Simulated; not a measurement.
# Simulated STM of Pb(332), part 2 of 3

What would an STM show on Pb(332) at several biases?

Plane-wave DFT, PBE, built-in PAW (the session's first sound run).

So far. Step 2 (Relaxing the slab): The work function of the upper face is 3.82 eV.

**3. Images and spectra**

This step: plane-wave DFT, PBE, built-in PAW; Tersoff-Hamann images.

In the Tersoff-Hamann model the current follows the density of the states between the Fermi level and the bias, at the tip's place. That density is a faint tail, so the mesh is dense, empty bands are added and converged tightly, and narrow windows give the spectrum.

input.yaml

```yaml
crystal:
  lattice:
    - [3.50017857, 0.0, 0.0]
    - [0.0, 16.41729271, 0.0]
    - [0.0, 0.0, 25.9704201407]
  atoms:
    - { symbol: Pb, position: [0.5, 0.54545455, 0.3272954367] }
    - { symbol: Pb, position: [0.0, 0.72727273, 0.3476136206] }
    - { symbol: Pb, position: [0.5, 0.90909091, 0.3679318045] }
    - { symbol: Pb, position: [0.0, 0.09090909, 0.3882499884] }
    - { symbol: Pb, position: [0.5, 0.27272727, 0.4085681723] }
    - { symbol: Pb, position: [0.0, 0.45454545, 0.4288863563] }
    - { symbol: Pb, position: [0.5, 0.6350459181, 0.4458421773] }
    - { symbol: Pb, position: [0.0, 0.8190823754, 0.4681871415] }
    - { symbol: Pb, position: [0.5, 0.0040885845, 0.4892604221] }
    - { symbol: Pb, position: [0.0, 0.1913437732, 0.5116841765] }
    - { symbol: Pb, position: [0.5, 0.3750821573, 0.5369450031] }
    - { symbol: Pb, position: [0.0, 0.5584238343, 0.5572505913] }
    - { symbol: Pb, position: [0.5, 0.7398668285, 0.5787947682] }
    - { symbol: Pb, position: [0.0, 0.9252800664, 0.5926204427] }
    - { symbol: Pb, position: [0.5, 0.1020972562, 0.6130772126] }
    - { symbol: Pb, position: [0.0, 0.2850052218, 0.6346207171] }
    - { symbol: Pb, position: [0.5, 0.4678617985, 0.6592013839] }
    - { symbol: Pb, position: [0.0, 0.6439294276, 0.674374188] }
kpoints:
  mp_grid: { grid: [18, 4, 1] }
hamiltonian:
  xc: pbe
scf:
  occupations: { method: fermi_dirac, width: 0.05 }
  convergence: { dr2_threshold: 1.0e-09 }
  n_extra_bands: 34
efield:
  axis: 3
  dipole_correction: true
  ramp_position: 0.97
  ramp_width: 0.06
output:
  band_densities:
    - { e_range: [-0.05, 0] }
    - { e_range: [-0.4, 0] }
    - { e_range: [-1.2, 0] }
    - { e_range: [0, 0.05] }
    - { e_range: [0, 0.4] }
    - { e_range: [0, 1.2] }
    - { e_range: [-2.0, -1.8] }
    - { e_range: [-1.8, -1.6] }
    - { e_range: [-1.6, -1.4] }
    - { e_range: [-1.4, -1.2] }
    - { e_range: [-1.2, -1.0] }
    - { e_range: [-1.0, -0.8] }
    - { e_range: [-0.8, -0.6] }
    - { e_range: [-0.6, -0.4] }
    - { e_range: [-0.4, -0.2] }
    - { e_range: [-0.2, 0.0] }
    - { e_range: [0.0, 0.2] }
    - { e_range: [0.2, 0.4] }
    - { e_range: [0.4, 0.6] }
    - { e_range: [0.6, 0.8] }
    - { e_range: [0.8, 1.0] }
    - { e_range: [1.0, 1.2] }
    - { e_range: [1.2, 1.4] }
    - { e_range: [1.4, 1.6] }
    - { e_range: [1.6, 1.8] }
    - { e_range: [1.8, 2.0] }
  band_residual_tolerance: 0.0001
  dos: { projected: true, e_range: [-5, 4] }
  write_potential: true
  write_density: true
  volumetric_format: npy
```

On the command line:

```console
$ dft run input.yaml --threads 8 --pin off --max-ram 12288MiB --backend cpu --events-out ev --progress --plain --runs-dir out
```

Numbers of over 12 decimals in the logs are rounded to 6 here.

The program printed:

```text
[...]
Crystal: 18 atoms, lattice volume = 1492.350 Å³
Basis set: ecut = 420 eV, 29147 PW (Γ)
Bands: 160, of which v1, the nominal top of the filled ones, is band 126 counted from 1 (125 counted from 0)
Symmetry: 2 space group operations
[...]
k-points: 30 of 72 (time reversal used)
[...]
SCF iter   1: F=—  HF=-214313.219854 eV  |F-HF|=—  |Δ(HF+E_count)|=         —  Δρ=1.20e-3  dr2=1.26e-1  ethr=1.77e-3  p=-0.004 e·Å  D=-4.25e-4 V/Å  ΔV_dip=0.01 eV  dr2_dipole=9.76e-5  V_vac-E_F(+/−)=3.70/3.69 eV  ⟨swp⟩=6.5  Hψ=18875  notcnv=0  defer=331
[...]
SCF iter   9: F=-214313.215164 eV  HF=-214313.215164 eV  |F-HF|=2.91e-10  |Δ(HF+E_count)|=   4.74e-9  Δρ=1.61e-7  dr2=9.65e-10  ethr=1.00e-12  p=-0.003 e·Å  D=-4.18e-4 V/Å  ΔV_dip=0.01 eV  dr2_dipole=4.86e-14  V_vac-E_F(+/−)=3.82/3.81 eV  ⟨swp⟩=18.4  Hψ=29950  notcnv=0
SCF 1 converged in 9 iterations: F = -214313.215164 eV  dr2 = 9.65e-10
[...]
NSCF: frozen V_eff on 1 k-points
efield: sawtooth ramp at fractional position 0.9700 (kept from the solve that this one continues, or follows in the run), width 0.0600; the density the first Hamiltonian is built on has a dipole p = -0.003 e·Å; the dipole correction subtracts the counter field D = -4.18e-4 V/Å, which shifts the + side's vacuum level by +0.01 eV against the − side's; the planar-averaged density in the ramp window peaks in size at 2.9e-7 e/Å³
WARN: The input density's exchange-correlation potential varies sharply where the density is thin. Do not read a vacuum level from v_tot or v_xc, or from such a field of the output density. On a cell that repeats whose density bears no net charge and no dipole along the vacuum's axis use v_es (v_loc + v_h of the components); under efield.dipole_correction with no amplitude use v_es + v_field, which holds any external [...]
SCF converged after 9 iterations
the last check of whether an eigenvalue changes by more than its tolerance under the output density was not made (no_room)
Free energy (F): -214313.215164 eV
[...]
Internal energy: -214313.134688 eV  (E = F + TS)
E sigma→0 (E₀):  -214313.174926 eV
Entropy (-TS):   -0.080476 eV (-4.471 meV/atom)
Fermi energy:    1.589143 eV
Dipole field:    D = -0.000419 V/Å  (p = -0.003452 e·Å, saw-weighted, corrected)
Work function:   Φ+ = 3.8207 eV   Φ− = 3.8098 eV
[...]
--- Band table (eV; the first three rows and the last of 30) ---
  k-point 0: bands = [... 122 lower, 1.7247, 1.9753, 2.2340, 2.3510, 2.4437, 2.6523, 2.9372, 3.0612, ... 30 higher]
  k-point 1: bands = [... 122 lower, 1.5633, 1.9150, 2.4496, 2.6511, 2.7352, 2.8468, 3.1116, 3.1819, ... 30 higher]
  k-point 2: bands = [... 122 lower, 1.2911, 1.9113, 2.6753, 2.7884, 2.8429, 2.9583, 3.3497, 3.6802, ... 30 higher]
  k-point 29: bands = [... 122 lower, -0.0048, 0.0070, 0.0299, 0.0379, 1.0919, 1.1302, 2.2016, 2.2383, ... 30 higher]
--- Band densities, each state counted as filled ---
  window                                       electrons  max residual (eV)  cut levels
  e_range: [-0.05, 0]                           0.416667             2.8e-6           0
  e_range: [-0.4, 0]                            4.777778             2.8e-6           0
  e_range: [-1.2, 0]                           12.277778             2.8e-6           0
  e_range: [0, 0.05]                            0.444444             6.1e-6           0
  e_range: [0, 0.4]                             4.333333             4.9e-5           0
  e_range: [0, 1.2]                            12.888889             4.9e-5           0
  e_range: [-2, -1.8]                           2.805556             2.3e-6           0
  e_range: [-1.8, -1.6]                         3.166667             1.6e-6           0
  e_range: [-1.6, -1.4]                         2.277778             1.9e-6           0
  e_range: [-1.4, -1.2]                         1.916667             1.7e-6           0
  e_range: [-1.2, -1]                           2.250000             1.6e-6           0
  e_range: [-1, -0.8]                           1.111111             2.1e-6           0
  e_range: [-0.8, -0.6]                         2.055556             1.8e-6           0
  e_range: [-0.6, -0.4]                         2.083333             2.0e-6           0
  e_range: [-0.4, -0.2]                         3.194444             2.3e-6           0
  e_range: [-0.2, 0]                            1.583333             2.8e-6           0
  e_range: [0, 0.2]                             2.111111             4.9e-5           0
  e_range: [0.2, 0.4]                           2.222222             4.9e-5           0
  e_range: [0.4, 0.6]                           1.555556             4.8e-5           0
  e_range: [0.6, 0.8]                           1.722222             3.5e-5           0
  e_range: [0.8, 1]                             2.138889             3.5e-5           0
  e_range: [1, 1.2]                             3.138889             3.4e-5           0
  e_range: [1.2, 1.4]                           2.861111             3.4e-5           0
  e_range: [1.4, 1.6]                           3.055556             3.0e-5           0
  e_range: [1.6, 1.8]                           2.638889             3.4e-5           0
  e_range: [1.8, 2]                             2.972222             3.4e-5           0
```

The job ended after 5.1 min (8 threads of Arm Neoverse N1, shared host; peak memory 9.9 GiB; 40 min of CPU time).

This step gave:

```yaml
energy_at_zero_smearing: -214313.1749 eV
work_function_upper_face: 3.821 eV
dipole_along_the_normal: -0.003452 e·Å
decay_constant_at_minus_0p05_v: 1.113 Å⁻¹
decay_constant_at_minus_0p4_v: 1.110 Å⁻¹
decay_constant_at_minus_1p2_v: 1.129 Å⁻¹
decay_constant_at_plus_0p05_v: 1.165 Å⁻¹
decay_constant_at_plus_0p4_v: 1.056 Å⁻¹
decay_constant_at_plus_1p2_v: 0.9554 Å⁻¹
```

Tip height over the top atom over a1 and a2. Constant current at the density 4.521e-05 e/Å^3, sample bias +1.2 V.

Ten even steps from '0' (2.46 Å) to '9' (4.58 Å), each cell a mean:
```
000000000000000000000000
000000000000000000000000
222222222222222222222222
555555555555555555555555
777777777777777777777777
999988888888888888888999
999999999999999999999999
999999999999999999999999
999999999999999999999999
999999999999999999999999
888888888888888888888888
888888888888888888888888
777777777777777777777777
666666666666666666666666
555555555555555555555555
555555555555555555555555
444444444444444444444444
333333333333333333333333
222222333333333333322222
222222222222222222222222
111111111111111111111111
000000000000000000000000
```
Columns: a1 from 0 to 0.958; rows upwards: a2 from 0 to 0.967.

Tip height over the top atom over a1 and a2. Constant current at the density 7.679e-07 e/Å^3, sample bias -0.05 V.

Values in Å, 12 rows by 16 columns, each cell a mean:
```
2.79 2.79 2.79 2.79 2.78 2.78 2.78 2.78 2.78 2.78 2.78 2.78 2.79 2.79 2.79 2.79
2.70 2.70 2.69 2.68 2.66 2.65 2.64 2.63 2.63 2.63 2.64 2.65 2.67 2.68 2.69 2.70
4.05 4.04 4.03 4.02 4.00 3.98 3.96 3.95 3.95 3.95 3.97 3.98 4.00 4.02 4.03 4.04
4.49 4.48 4.47 4.45 4.43 4.41 4.39 4.37 4.37 4.38 4.39 4.41 4.44 4.46 4.48 4.48
4.46 4.45 4.43 4.41 4.38 4.35 4.31 4.29 4.29 4.30 4.33 4.35 4.39 4.42 4.44 4.45
4.26 4.25 4.24 4.22 4.19 4.17 4.15 4.13 4.13 4.14 4.16 4.18 4.20 4.22 4.24 4.25
4.15 4.15 4.15 4.14 4.13 4.12 4.11 4.11 4.11 4.11 4.12 4.12 4.13 4.14 4.15 4.15
3.86 3.85 3.85 3.85 3.84 3.83 3.83 3.83 3.83 3.83 3.83 3.84 3.84 3.85 3.85 3.85
3.53 3.53 3.53 3.53 3.53 3.53 3.53 3.54 3.54 3.54 3.53 3.53 3.53 3.53 3.53 3.53
3.66 3.66 3.67 3.67 3.67 3.67 3.67 3.67 3.67 3.67 3.67 3.67 3.67 3.67 3.67 3.66
3.69 3.69 3.69 3.69 3.69 3.69 3.69 3.69 3.69 3.69 3.69 3.69 3.69 3.69 3.69 3.69
3.43 3.43 3.43 3.43 3.43 3.43 3.43 3.43 3.43 3.43 3.43 3.43 3.43 3.43 3.43 3.43
```
Columns: a1 from 0 to 0.958; rows upwards: a2 from 0 to 0.967.

Tip height over the top atom over a1 and a2. Constant current at the density 6.661e-06 e/Å^3, sample bias -0.4 V.

Ten even steps from '_' (3.33 Å) to '@' (4.47 Å), each cell a mean:
```
________________________________________________
________________________________________________
________________________________________________
::::::::::::::::::::::::::::::::::::::::::::::::
++++++++++++++++++++++++++++++++++++++++++++++++
%%%%%%%%%%%%%%%%%%##############%%%%%%%%%%%%%%%%
@@@@@@@@@@@@@@@@@@@@@@@@@@@@@@@@@@@@@@@@@@@@@@@@
@@@@@@@@@@@@@@@@@@@@@@@@@@@@@@@@@@@@@@@@@@@@@@@@
@@@@@@@@@@@@@@@@%%%%%%%%%%%%%%%%%%@@@@@@@@@@@@@@
################################################
************************************************
++++++++++++++**********************++++++++++++
++++++++++++++++++++++++++++++++++++++++++++++++
================================================
================================================
==============----------------------============
------------------------------------------------
------------------------------------------------
------------------------------------------------
------------------------------------------------
::::::::::::::::::::::::::::::::::::::::::::::::
................................................
```
Columns: a1 from 0 to 0.958; rows upwards: a2 from 0 to 0.967.

Tip height over the top atom over a1 and a2. Constant current at the density 1.991e-05 e/Å^3, sample bias -1.2 V.

Ten even steps from '_' (2.87 Å) to '@' (4.51 Å), each cell a mean:
```
________________________________________________
________________________________________________
________________________________________________
----------::::::::::::::::::::::::::::::--------
++++++++++++++++++++++++++++++++++++++++++++++++
%%%%%%%%%%%%##########################%%%%%%%%%%
@@@@@@@@@@@@@@@@@@@@@@@@@@@@@@@@@@@@@@@@@@@@@@@@
@@@@@@@@@@@@@@@@@@@@@@@@@@@@@@@@@@@@@@@@@@@@@@@@
@@@@@@@@@@@@@@@@@@@@@@@@@@@@@@@@@@@@@@@@@@@@@@@@
@@@@@@@@@@@@@@@@@@@@@@@@@@@@@@@@@@@@@@@@@@@@@@@@
%%%%%%%%%%%%%%%%%%%%%%%%%%%%%%%%%%%%%%%%%%%%%%%%
################################################
################################################
************************************************
++++++++++++++++++++++++++++++++++++++++++++++++
++++++++++++++++++++++++++++++++++++++++++++++++
================================================
------------------------------------------------
------------------------------------------------
::::::::::::::::::::::::::::::::::::::::::::::::
................................................
................................................
```
Columns: a1 from 0 to 0.958; rows upwards: a2 from 0 to 0.967.

Density over a1 and a2. Constant height 4 Å over the top atom, sample bias +0.4 V.

Ten even steps from '0' (0.07 × 1e-5 e/Å³) to '9' (2.90 × 1e-5 e/Å³), each cell a mean:
```
000000000000000000000000
000000000000000000000000
000000000000000000000000
111111111111111111111111
444433333333333333333444
777776666666666666667777
999999888777777788899999
999998887777777778889999
777766665555555556666777
555555555444444455555555
555555444444444444455555
444444444444444444444444
333333333334443333333333
222222222222222222222222
111111111111111111111111
111111111111111111111111
000000000000000000000000
000000000000000000000000
000000000000000000000000
000000000000000000000000
000000000000000000000000
000000000000000000000000
```
Columns: a1 from 0 to 0.958; rows upwards: a2 from 0 to 0.967.

Local density of states 4 A over the top atom against energy, zero at the Fermi level; values in e/(Å³ eV):

```tsv
energy (eV)	mean over the cell	over Pb (atom 18)
-1.90	3.0e-6	1.2e-5
-1.70	3.6e-6	1.3e-5
-1.50	2.8e-6	1.2e-5
-1.30	1.6e-5	5.4e-5
-1.10	2.0e-5	7.3e-5
-0.90	1.5e-5	5.4e-5
-0.70	1.6e-5	6.8e-5
-0.50	1.5e-5	5.9e-5
-0.30	2.2e-5	6.6e-5
-0.10	1.1e-5	3.6e-5
-0.03	1.5e-5	5.5e-5
0.03	8.6e-6	2.8e-5
0.10	1.5e-5	5.0e-5
0.30	2.9e-5	8.4e-5
0.50	1.4e-5	3.7e-5
0.70	1.9e-5	5.7e-5
0.90	4.7e-5	1.6e-4
1.10	1.0e-4	3.6e-4
1.30	2.1e-4	6.7e-4
1.50	1.7e-4	5.0e-4
1.70	1.1e-4	3.2e-4
1.90	1.2e-4	4.2e-4
```

States from 0 to 1.2 eV. The planar mean of the window's density by height over the top atom:

```tsv
height over the top atom (Å)	planar mean of the window's density (e/Å³)
1.50	0.00440
1.75	0.00291
2.00	0.00189
2.25	0.00120
2.50	7.6e-4
2.75	4.8e-4
3.00	3.0e-4
3.25	1.9e-4
3.50	1.2e-4
3.75	7.3e-5
4.00	4.5e-5
4.25	2.8e-5
4.50	1.7e-5
4.75	1.1e-5
5.00	6.6e-6
5.25	4.1e-6
5.50	2.5e-6
5.75	1.6e-6
6.00	9.8e-7
6.25	6.1e-7
6.50	3.8e-7
6.75	2.4e-7
```

Projected DOS per atom over height of the atomic layer and energy from the Fermi level. Layers: Pb Pb Pb Pb Pb Pb2 Pb Pb Pb Pb Pb Pb2 Pb Pb Pb2 from below.

Values in states/eV, 22 rows by 15 columns, each cell a mean:
```
0.59 0.64 0.68 0.75 0.73 0.70 0.67 0.83 0.86 0.78 0.64 0.68 0.73 0.69 0.64
0.72 0.80 0.62 0.61 0.58 0.77 0.67 0.69 0.71 0.66 0.73 0.66 0.59 0.65 0.72
0.97 0.89 0.70 0.63 0.65 0.81 0.76 0.82 0.83 0.78 0.88 0.72 0.63 0.69 0.93
0.80 0.82 0.87 0.79 0.88 0.68 0.76 0.81 0.81 0.76 0.72 0.76 0.79 0.85 0.81
0.89 0.75 0.68 0.90 0.77 0.62 0.72 0.81 0.78 0.68 0.62 0.71 0.92 0.68 0.78
0.95 0.76 0.90 0.75 0.87 0.64 0.76 0.56 0.58 0.71 0.67 0.75 0.76 0.89 0.85
1.07 0.79 0.83 0.81 0.78 0.69 0.59 0.45 0.48 0.57 0.63 0.75 0.79 0.84 0.88
0.65 0.50 0.60 0.59 0.55 0.45 0.41 0.32 0.33 0.40 0.41 0.53 0.56 0.61 0.55
0.77 0.57 0.60 0.64 0.68 0.42 0.45 0.38 0.40 0.43 0.41 0.56 0.65 0.62 0.63
0.68 0.56 0.59 0.80 0.87 0.46 0.35 0.45 0.46 0.34 0.42 0.66 0.82 0.58 0.58
0.81 0.59 0.79 0.66 0.66 0.53 0.59 0.59 0.59 0.59 0.48 0.66 0.63 0.77 0.68
0.60 0.53 0.42 0.39 0.39 0.44 0.40 0.34 0.33 0.42 0.43 0.42 0.38 0.46 0.57
0.82 0.74 0.53 0.51 0.46 0.54 0.47 0.53 0.54 0.46 0.55 0.50 0.49 0.51 0.78
0.79 0.75 0.77 0.82 0.82 0.75 0.80 0.84 0.85 0.78 0.77 0.78 0.81 0.77 0.76
0.57 0.74 0.80 0.76 0.76 0.86 0.93 0.89 0.90 0.90 0.90 0.79 0.79 0.78 0.66
0.53 0.68 0.65 0.63 0.64 0.75 0.75 0.77 0.75 0.77 0.76 0.69 0.64 0.64 0.63
0.24 0.32 0.36 0.37 0.35 0.43 0.43 0.42 0.41 0.43 0.44 0.39 0.37 0.37 0.29
0.13 0.19 0.20 0.18 0.18 0.27 0.29 0.24 0.25 0.31 0.29 0.21 0.18 0.21 0.17
0.02 0.04 0.05 0.05 0.05 0.07 0.08 0.07 0.07 0.08 0.08 0.06 0.05 0.06 0.04
0.00 0.00 0.00 0.00 0.00 0.00 0.00 0.00 0.00 0.00 0.00 0.00 0.00 0.00 0.00
0.00 0.00 0.00 0.00 0.00 0.00 0.00 0.00 0.00 0.00 0.00 0.00 0.00 0.00 0.00
0.00 0.00 0.00 0.00 0.00 0.00 0.00 0.00 0.00 0.00 0.00 0.00 0.00 0.00 0.00
```
Columns: height of the atomic layer (Å) from 8.5 to 17.3 (not evenly spaced); rows upwards: energy from the Fermi level (eV) from -4.97 to 3.57.

Band density in the cb plane at fractional x = 0.000, with atoms of Pb within 0.2 Å of it.

Values in units of 1e-3 Å⁻³, 13 rows by 16 columns, each cell a mean:
```
0.0 0.3 1.0 1.0 0.4 0.1 0.2 0.6 1.1 1.1 0.8 0.2 0.0 0.0 0.0 0.0
0.0 0.2 0.6 0.7 0.3 0.5 0.8 1.0 1.2 0.8 0.4 0.1 0.0 0.0 0.0 0.0
0.1 0.5 0.6 0.8 1.2 0.8 0.6 0.7 0.6 0.7 0.4 0.1 0.0 0.0 0.0 0.0
0.2 1.2 1.1 1.3 1.2 0.4 0.2 0.5 0.4 0.5 0.9 0.8 0.6 0.1 0.0 0.0
0.1 0.6 0.7 0.5 0.2 0.2 0.3 0.3 0.5 1.2 1.2 1.5 1.4 0.2 0.0 0.0
0.2 0.4 0.3 0.2 0.4 0.7 0.7 0.8 0.8 1.1 1.0 1.0 0.7 0.1 0.0 0.0
0.2 0.4 0.4 0.7 1.0 2.0 0.9 0.6 0.5 0.5 0.6 0.8 0.3 0.1 0.0 0.0
0.1 0.2 0.4 1.3 1.3 0.9 0.7 0.3 0.4 0.8 1.3 1.0 0.3 0.0 0.0 0.0
0.0 0.0 0.3 0.9 0.9 0.3 0.2 0.3 0.4 1.5 1.5 0.5 0.1 0.0 0.0 0.0
0.0 0.1 0.3 0.9 1.3 0.5 0.3 0.4 0.2 0.7 1.2 0.3 0.1 0.0 0.0 0.0
0.0 0.1 0.4 0.6 0.8 0.3 0.2 0.5 0.3 0.6 1.3 0.6 0.1 0.0 0.0 0.0
0.0 0.3 0.9 1.2 2.1 1.1 0.2 0.2 0.5 0.7 0.9 0.5 0.1 0.0 0.0 0.0
0.1 0.3 1.2 1.0 1.0 0.5 0.3 0.2 0.5 0.8 0.7 0.3 0.1 0.0 0.0 0.0
```
Columns run along c (16.0 Å, from fractional 0.25 to 0.87 of the cell), rows up along b (16.4 Å). Atoms in or near the plane, at fractional coordinates: Pb at (0.35, 0.73), Pb at (0.39, 0.09), Pb at (0.43, 0.45), Pb at (0.47, 0.82), Pb at (0.51, 0.19), Pb at (0.56, 0.56), Pb at (0.59, 0.93), Pb at (0.63, 0.29), Pb at (0.67, 0.64).

[end of part 2 of 3]

[Logs are printed without paths, hosts, clocks, repeated set-up lines and the standing remarks that a program may print on its own settings, such as how far it seeks lower states.]

[Hosts, paths, dates, database ids (printed as entryN), source tags and the programs' standing remarks are cut or masked in the printed files.]
